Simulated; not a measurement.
## Simulated STM of Pb(110)-(2x1)-O added row: cost of one run

Plane-wave DFT, r2SCAN, built-in PAW; Tersoff-Hamann images, but for the change named below. The cell holds 10 atoms.

Contents of input.yaml:

```yaml
crystal:
  lattice:
    - [4.95, 0.0, 0.0]
    - [0.0, 7.0003571337, 0.0]
    - [0.0, 0.0, 24.1003571337]
  atoms:
    - { symbol: Pb, position: [0.0, 0.0, 0.352691869], spin: 0.5 }
    - { symbol: Pb, position: [0.0, 0.5, 0.352691869], spin: 0.5 }
    - { symbol: Pb, position: [0.5, 0.25, 0.4253086055], spin: 2.0 }
    - { symbol: Pb, position: [0.5, 0.75, 0.4253086055], spin: 2.0 }
    - { symbol: Pb, position: [0.0, 0.0, 0.5016303885], spin: 0.5 }
    - { symbol: Pb, position: [0.0, 0.5, 0.4872583643], spin: 1.0 }
    - { symbol: Pb, position: [0.5, 0.2445527773, 0.5727193709], spin: 1.0 }
    - { symbol: Pb, position: [0.5, 0.7554472227, 0.5727193709], spin: 4.0 }
    - { symbol: Pb, position: [0.0, 0.0, 0.6413355619], spin: 4.0 }
    - { symbol: O, position: [0.5, 0.0, 0.6363029226], spin: -4.0 }
kpoints:
  mp_grid: { grid: [12, 10, 1] }
hamiltonian:
  xc: r2scan
scf:
  occupations: { method: fermi_dirac, width: 0.05 }
  convergence: { dr2_threshold: 1.0e-09 }
  n_extra_bands: 22
efield:
  axis: 3
  dipole_correction: true
  ramp_position: 0.97
  ramp_width: 0.06
output:
  band_densities: [{ e_range: [-0.7, 0] }, { e_range: [0, 0.7] }]
  write_potential: true
  write_density: true
  volumetric_format: npy
magnetization:
  spin_polarized: true
```

Command:

```
$ dft run input.yaml --threads 4 --pin off --max-ram 6144MiB --backend cpu --events-out ev --progress --plain --runs-dir out
```

The cutoff in use is 500 eV. For reference, a run of the same kind (10 atoms, 4 k-points, 88 bands and 21,141 plane waves; 14 SCF cycles) took 20 s and 2.9 GiB on the same hardware.

Q: Estimate wall time and peak memory on 4 threads of AMD EPYC 9R14 (Zen 4), shared host.

A cutoff of 500 eV is a sphere of radius 11.5 Å⁻¹, so a cell of 835 Å³ holds about V·G³/6π² = 21,200 plane waves. Symmetry cuts the 12×10×1 mesh from 120 to 42 points. The run has 42 k-points, 88 bands, 21,141 plane waves and two spins. Taking the work of a cycle as k-points × spins × bands × plane waves, that is 21 times the reference, or 6.9 min at the reference's 14 cycles. The run needed 25 SCF cycles, which makes it about 12 min. One copy of the wavefunctions takes 2.3 GiB at 16 bytes a coefficient, against 0.11 GiB in the reference; grids, projectors and work arrays come on top. Measured: about 8.4 min, with a peak of 5.5 GiB. The run was quicker than this simple count says.

[Logs are printed without paths, hosts, clocks, repeated set-up lines and the standing remarks that a program may print on its own settings, such as how far it seeks lower states.]

[Hosts, paths, dates, database ids (printed as entryN), source tags and the programs' standing remarks are cut or masked in the printed files.]
